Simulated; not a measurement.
# Leakage through MgO between Fe(100) and Fe(100): one more thickness

The current through thinner MgO barriers is known. What leaks through 5 layers at 0.25 V?

How it was computed: unnamed code, plane waves with PAW datasets, PBE; a slab with two metal leads whose outer parts are reservoirs, with density and current solved under bias (Landauer, 300 K). The MgO is strained to the lead's lattice, the interfaces are relaxed in a short slab (PBE+D3(BJ)), and bulk layers are laid on. Moments are parallel.

The runs, with one result withheld:

| layers of MgO | cell length (Å) | drop between the leads' cuts at 0.25 V (V) | current density at 0.25 V (A/m²) |
| --- | --- | --- | --- |
| 1 | 59.58 | 0.229 | 4.64×10¹³ |
| 2 | 61.70 | 0.247 | 9.00×10¹² |
| 3 | 63.86 | 0.249 | 1.73×10¹² |
| 4 | 66.00 | 0.250 | 3.04×10¹¹ |
| 5 | 68.16 | 0.250 | ? |

Worked fit:

Deep in a barrier the current should fall by a fixed factor for each layer; the steps shown give 5.2, 5.2 and 5.7 per layer. A straight line through ln J for 2, 3 and 4 layers has the slope −1.695 per layer, a factor of 5.4; with about 2.15 Å per layer that is β = 0.79 Å⁻¹. Then J = exp(33.232 − 1.695 × 5). Predicted: 5.66×10¹⁰ A/m².

What the run gave:

5.85×10¹⁰ A/m², so the prediction is 3.2 % too low. From 4 to 5 layers the current falls by 5.2 per layer, against the fitted 5.4.

Caveats: On every other k-point the currents of these runs, at any bias, move by up to 4.1 %. A semilocal functional makes the barrier's gap too small; each thickness has its own relaxed interfaces.

Measured cost of this study's runs, whether or not they are used above (cutoff 420 eV), on shared hosts:

| run | level | formula | atoms | k-mesh | hardware | wall time |
| --- | --- | --- | --- | --- | --- | --- |
| relaxation of atoms | PBE+D3(BJ), spin-polarised | Mg3Fe8O3 | 14 | 9×9×1 | 4 threads of Arm Neoverse V1 | 8 min |
| SCF and current under bias | PBE, spin-polarised | Mg3Fe31O3 | 37 | 7×7×1 | 4 threads of Arm Neoverse V1 | 88 min |
| relaxation of atoms | PBE+D3(BJ), spin-polarised | MgFe8O | 10 | 9×9×1 | 4 threads of Arm Neoverse V2 | 3.5 min |
| SCF and current under bias | PBE, spin-polarised | MgFe31O | 33 | 7×7×1 | 4 threads of Arm Neoverse V2 | 80 min |
| relaxation of atoms | PBE+D3(BJ), spin-polarised | Mg5Fe8O5 | 18 | 9×9×1 | 4 threads of Arm Neoverse V1 | 15 min |
| SCF and current under bias | PBE, spin-polarised | Mg5Fe31O5 | 41 | 7×7×1 | 4 threads of Arm Neoverse V1 | 1.7 h |
| relaxation of atoms | PBE+D3(BJ), spin-polarised | MgFe4O | 12 | 9×9×1 | 4 threads of Arm Neoverse V1 | 13 min |
| SCF and current under bias | PBE, spin-polarised | Mg2Fe31O2 | 35 | 7×7×1 | 4 threads of Arm Neoverse V1 | 1.6 h |
| relaxation of atoms | PBE+D3(BJ), spin-polarised | MgFe2O | 16 | 9×9×1 | 4 threads of Arm Neoverse V1 | 11 min |
| SCF and current under bias | PBE, spin-polarised | Mg4Fe31O4 | 39 | 7×7×1 | 4 threads of Arm Neoverse V1 | 1.6 h |
